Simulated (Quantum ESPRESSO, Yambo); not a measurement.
# BaBrF (1T monolayer (Janus)): G0W0 with Yambo, start to end, part 2 of 3

How does a plane-wave GW calculation on BaBrF (1T monolayer (Janus)) run from the first input to the gap?

Quantum ESPRESSO 7.5 and Yambo 5.3.0; PBE and many-body steps on it, plane waves. Known limits of the many-body steps: not at the basis limit; no spin-orbit coupling.

So far. Step 2 (Ground state): The gap is direct, at Γ. Step 3 (Bands along the symmetry lines): The gap is 4.288 eV, as in the run before at this level.

## 4. Empty states on the mesh, 6×6×1 mesh, 381 bands

Level of this step: DFT, PBE, plane waves, norm-conserving pseudopotentials (Quantum ESPRESSO).

The sums over transitions need many empty states on a uniform mesh; this step solves for them.

Contents of pw.in:

```
&control
  calculation = 'nscf'
  prefix = 'x'
  outdir = 'o'
  pseudo_dir = 'pseudo'
/
&system
  ibrav = 0
  nat = 3
  ntyp = 3
  ecutwfc = 76.0
  nbnd = 381
  force_symmorphic = .true.
/
&electrons
  conv_thr = 1e-9
  electron_maxstep = 80
  diago_full_acc = .true.
  diago_thr_init = 5e-6
/
ATOMIC_SPECIES
  Ba 137.33 Ba.upf
  F 18.998 F.upf
  Br 79.904 Br.upf
CELL_PARAMETERS angstrom
  4.4459468596 0.0000000001 0.0000000000
  -2.2229734299 3.8503029243 0.0000000000
  0.0000000000 0.0000000000 16.0000000000
ATOMIC_POSITIONS crystal
  Ba 0.0000000000 0.0000000000 0.5225558664
  F 0.3333333333 0.6666666667 0.5728697011
  Br 0.6666666667 0.3333333333 0.4045744325
K_POINTS automatic
  6 6 1 0 0 0
```

Started as:

```bash
$ OMP_NUM_THREADS=1 mpirun -n 4 pw.x -nk 4 -in pw.in > pw.out
```

The log of the run:

```text
[banner, memory and clock lines left out]
Program PWSCF v.7.5 starts

     Atomic positions and unit cell read from directory:
     o/x.save/

     Message from routine setup:
     using ibrav=0 with symmetry is DISCOURAGED, use correct ibrav instead

     G-vector sticks info

     bravais-lattice index     =            0
     lattice parameter (alat)  =       8.4016  a.u.
     unit-cell volume          =    1848.3140 (a.u.)^3
     number of atoms/cell      =            3
     number of atomic types    =            3
     number of electrons       =        34.00
     number of Kohn-Sham states=          381
     kinetic-energy cutoff     =      76.0000  Ry
     charge density cutoff     =     304.0000  Ry
     Exchange-correlation= PBE
                           (   1   4   3   4   0   0   0)

     celldm(1)=   8.401622  celldm(2)=   0.000000  celldm(3)=   0.000000
     celldm(4)=   0.000000  celldm(5)=   0.000000  celldm(6)=   0.000000

     crystal axes: (cart. coord. in units of alat)
               a(1) = (   1.000000   0.000000   0.000000 )
               a(2) = (  -0.500000   0.866025   0.000000 )
               a(3) = (   0.000000   0.000000   3.598783 )

     reciprocal axes: (cart. coord. in units 2 pi/alat)
               b(1) = (  1.000000  0.577350 -0.000000 )
               b(2) = ( -0.000000  1.154701  0.000000 )
               b(3) = (  0.000000 -0.000000  0.277872 )
     Pseudo is Norm-conserving + core correction, Zval = 10.0
     Generated using ONCVPSP code by D. R. Hamann
     Using radial grid of 1958 points,  6 beta functions with:
     Pseudo is Norm-conserving + core correction, Zval =  7.0
     Generated using ONCVPSP code by D. R. Hamann
     Using radial grid of  832 points,  5 beta functions with:
     Pseudo is Norm-conserving + core correction, Zval = 17.0
     Generated using ONCVPSP code by D. R. Hamann
     Using radial grid of 1098 points,  6 beta functions with:
     Ba               10.00   137.33000     Ba( 1.00)
     F                 7.00    18.99800     F ( 1.00)
     Br               17.00    79.90400     Br( 1.00)

      6 Sym. Ops. (no inversion) found

   Cartesian axes

     site n.     atom                  positions (alat units)
         1        Ba     tau(   1) = (   0.0000000   0.0000000   1.8805654  )
         2        F      tau(   2) = (  -0.0000000   0.5773503   2.0616340  )
         3        Br     tau(   3) = (   0.5000000   0.2886751   1.4559758  )

     number of k points=     7
                       cart. coord. in units 2pi/alat
        k(    1) = (   0.0000000   0.0000000   0.0000000), wk =   0.0555556
        k(    2) = (  -0.0000000   0.1924501   0.0000000), wk =   0.3333333
        k(    3) = (  -0.0000000   0.3849002   0.0000000), wk =   0.3333333
        k(    4) = (   0.0000000  -0.5773503   0.0000000), wk =   0.1666667
        k(    5) = (   0.1666667   0.2886751   0.0000000), wk =   0.3333333
        k(    6) = (   0.1666667   0.4811252   0.0000000), wk =   0.6666667
        k(    7) = (   0.3333333   0.5773503   0.0000000), wk =   0.1111111

     Dense  grid:   165425 G-vectors     FFT dimensions: (  48,  48, 180)

     The potential is recalculated from file :
     o/x.save/charge-density

     Starting wfcs are   18 randomized atomic wfcs +  363 random wfcs

     Band Structure Calculation

     End of band structure calculation

          k = 0.0000 0.0000 0.0000 ( 20657 PWs)   bands (ev):

   -61.1712 -61.1707 -61.1707 -61.1618 -61.1618 -28.5571 -23.7573 -15.4991
   -13.5585 -13.5585 -13.4157  -5.7315  -5.7315  -5.4237  -3.5768  -3.0340
    -3.0340   1.2539   2.7543   3.1904   3.2433   3.2433   3.5692   4.9338
[...]
[... 36 further rows ...]
[...]
70.7429  70.8672  70.9177  71.3120  71.3120

          k =-0.0000 0.1925 0.0000 ( 20722 PWs)   bands (ev):

[...]
[... 36 further rows ...]
[...]
69.7569  69.8589  70.0148  70.1098  70.2423

          k =-0.0000 0.3849 0.0000 ( 20672 PWs)   bands (ev):

[...]
20.1107  20.1512  20.2594  20.7922  21.0374  21.3845  21.5072  21.5573
     [... 36 further rows ...]
    67.8051  67.8656  67.9696  68.0924  68.2560  68.4302  68.4334  68.6979
    68.8217  68.9476  69.0753  69.1335  69.3540

          k = 0.0000-0.5774 0.0000 ( 20680 PWs)   bands (ev):

     [... further k-points ...]

     highest occupied, lowest unoccupied level (ev):    -3.0340    1.2539

     XML data file, pseudopotentials, collected wavefunctions
```

Wall time 4.2 min (4 MPI ranks of Arm Neoverse V1, shared host); peak memory 2.9 GiB; 17 min of CPU time.

Numbers from this step:

- gap: 4.288 eV
- k of the valence top: 0, 0, 0
- k of the conduction bottom: 0, 0, 0
- least direct gap: 4.288 eV
- k points computed: 7
- lowest point of the top converged band, above the valence top: 71.9131 eV

On this mesh the gap is 4.288 eV.

## 5. Conversion and set-up

This step: Yambo 5.3.0; conversion and set-up on PBE, plane waves, norm-conserving pseudopotentials.

The states are converted to the many-body program's format and the q mesh is built.

Started as:

```bash
$ (cd o/x.save; p2y > p2y.log; mv SAVE ../..); yambo > setup.log
```

The log of the run:

```text
 Yambo, version 5.3.0

 [02] CORE Variables Setup
 =========================

  [02.01] Unit cells
  ==================

  Cell kind             :  HCP
  Atoms in the cell     :  Ba  F  Br
  number of Ba atoms    :  1
  number of F  atoms    :  1
  number of Br atoms    :  1

  List of atomic masses
  Mass of Ba    :  137.3300
  Mass of F     :  18.99800
  Mass of Br    :  79.90400

  List of atomic coordinates    : [cc]
  Ba1       :   0.00000   0.00000  15.79980  order 1
  F1       : -0.54606E-09   4.8507       17.321      order 2
  Br1       :   4.20081   2.42534  12.23256  order 3

  Alat factors          :   8.40162   7.27602  30.23562 [a.u.]
  Direct lattice volume :   1848.31    [a.u.]
  Direct lattice vectors:  A[ 1 ]  A[ 2 ]  A[ 3 ]
   A[ 1 ]:   1.0000      0.25972E-10   0.0000      [iru]
    8.4016      0.18897E-09   0.0000      [cc]
   A[ 2 ]: -0.500000  1.000000  0.000000  [iru]
  -4.200811  7.276018  0.000000  [cc]
   A[ 3 ]:  0.000000  0.000000  1.000000  [iru]
    0.00000   0.00000  30.23562  [cc]

  Recip. lattice volume :  0.134204 [a.u.]
  Recip. lattice vectors:  B[ 1 ]  B[ 2 ]  B[ 3 ]
   B[ 1 ]:  1.000000  0.500000  0.000000  [iku]
   0.747854  0.431774 -0.000000  [cc]
   B[ 2 ]: -0.25972E-10   1.0000       0.0000      [iku]
  -0.19423E-10  0.86355       0.0000      [cc]
   B[ 3 ]:  0.000000  0.000000  1.000000  [iku]
   0.000000 -0.000000  0.207807  [cc]

  [02.02] Symmetries
  ==================

  Inversion symmetry    : yes
  Spatial inversion     : no
  Inversion index       :   7
  K-space Time-reversal : yes
  Magnetic symmetries   : no
  Time-reversal derived K-space symmetries:   7  12
  Group table correct   : yes
  Symmetries units      :  [cc]

   [S  1]:   1.0000      0.16580E-26   0.0000     -0.50257E-17   1.0000       0.0000       0.0000       0.0000       1.0000
   [S  2]: -0.500000  0.866025  0.000000 -0.866025 -0.500000  0.000000  0.000000  0.000000  1.000000
   [S  3]: -0.500000 -0.866025  0.000000  0.866025 -0.500000  0.000000  0.000000  0.000000  1.000000
   [S  4]:  -1.0000     -0.44985E-10   0.0000     -0.51944E-10   1.0000       0.0000       0.0000       0.0000       1.0000
   [S  5]:  0.500000  0.866025  0.000000  0.866025 -0.500000  0.000000  0.000000  0.000000  1.000000
   [S  6]:  0.500000 -0.866025  0.000000 -0.866025 -0.500000  0.000000  0.000000  0.000000  1.000000
   [S* 7]:  -1.0000     -0.16580E-26  -0.0000      0.50257E-17  -1.0000      -0.0000      -0.0000      -0.0000      -1.0000
   [S* 8]:  0.500000 -0.866025 -0.000000  0.866025  0.500000 -0.000000 -0.000000 -0.000000 -1.000000
   [S* 9]:  0.500000  0.866025 -0.000000 -0.866025  0.500000 -0.000000 -0.000000 -0.000000 -1.000000
   [S*10]:   1.0000      0.44985E-10  -0.0000      0.51944E-10  -1.0000      -0.0000      -0.0000      -0.0000      -1.0000
   [S*11]: -0.500000 -0.866025 -0.000000 -0.866025  0.500000 -0.000000 -0.000000 -0.000000 -1.000000
[...]
K/Q-points units:
  rlu = crystal or reduced units; cc = cartesian coordinates; iku = interal k-units

  K [1]          [rlu]:  0.000000  0.000000  0.000000
         WF components:  20657
  K [2]          [rlu]: -0.71338E-27  0.16667       0.0000
         WF components:  20722
  K [3]          [rlu]: -0.14268E-26  0.33333       0.0000
         WF components:  20672
  K [4]          [rlu]:  0.45635E-26 -0.50000       0.0000
         WF components:  20680
  K [5]          [rlu]:  0.166667  0.166667  0.000000
         WF components:  20665
  K [6]          [rlu]:  0.166667  0.333333  0.000000
         WF components:  20657
  K [7]          [rlu]:  0.333333  0.333333  0.000000
         WF components:  20682

  [02.05] Energies & Occupations
  ==============================

  [X] === General ===
  [X] Electronic Temperature                        :  0.000000  0.000000 [eV K]
  [X] Bosonic    Temperature                        :  0.000000  0.000000 [eV K]
  [X] Finite Temperature mode                       : no
  [X] El. density                                   :  0.12414E+24 [cm-3]
  [X] Fermi Level                                   : -3.033962 [eV]

  [X] === Gaps and Widths ===
  [X] Conduction Band Min                           :  4.287880 [eV]
  [X] Valence Band Max                              :  0.000000 [eV]
  [X] Filled Bands                                  :  17
  [X] Empty Bands                                   :    18   381
  [X] Direct Gap                                    :  4.287880 [eV]
  [X] Direct Gap localized at k                     :  1
  [X] Indirect Gap                                  :  4.287880 [eV]
  [X] Indirect Gap between kpts                     :  1  1
  [X] Last valence band width                       :  0.327376 [eV]
  [X] 1st conduction band width                     :  0.952795 [eV]

  E @ K [1]:  [eV]
  -58.13722 -58.13674 -58.13674 -58.12779 -58.12779 -25.52313 -20.72335 -12.46518
[...]
occ @ K [1]
[...]
E @ K [2]:  [eV]
[...]
occ @ K [2]
[...]
E @ K [3]:  [eV]
[...]
occ @ K [3]
[...]
E @ K [4]:  [eV]
[...]
occ @ K [4]
[...]
E @ K [5]:  [eV]
[...]
occ @ K [5]
[...]
E @ K [6]:  [eV]
[...]
occ @ K [6]
[...]
E @ K [7]:  [eV]
[...]
occ @ K [7]
[...]
0.000000  0.000000  0.000000  0.000000  0.000000  0.000000  0.000000  0.000000
   0.000000  0.000000  0.000000  0.000000  0.000000  0.000000  0.000000  0.000000

 [03] Transferred momenta grid and indexing
 ==========================================

 IBZ Q-points                                      :   7
 BZ  Q-points                                      :   36

 K/Q-points units:
 rlu = crystal or reduced units; cc = cartesian coordinates; iku = interal k-units

 Q [1]          [rlu]:  0.000000  0.000000  0.000000
 Q [2]          [rlu]: -0.96719E-18  0.16667       0.0000
 Q [3]          [rlu]: -0.19344E-17  0.33333       0.0000
 Q [4]          [rlu]:  0.29016E-17 -0.50000       0.0000
 Q [5]          [rlu]:  0.166667  0.166667  0.000000
 Q [6]          [rlu]:  0.166667  0.333333  0.000000
 Q [7]          [rlu]:  0.333333  0.333333  0.000000

  [03.01] X indexes
  =================

   [03.01.01] Sigma indexes
   ========================

 [06] Game Over & Game summary
```

[end of part 2 of 3]

[Paths, hosts, dates, memory and timing lines, banners, echoed tables and standing remarks are left out of the program output.]

[Logs are printed without paths, hosts, clocks, repeated set-up lines and the standing remarks that a program may print on its own settings, such as how far it seeks lower states.]

[Runs of the session that timed out or met a known fault of the program may be left out.]

[Hosts, paths, dates, database ids (printed as entryN), source tags and the programs' standing remarks are cut or masked in the printed files.]
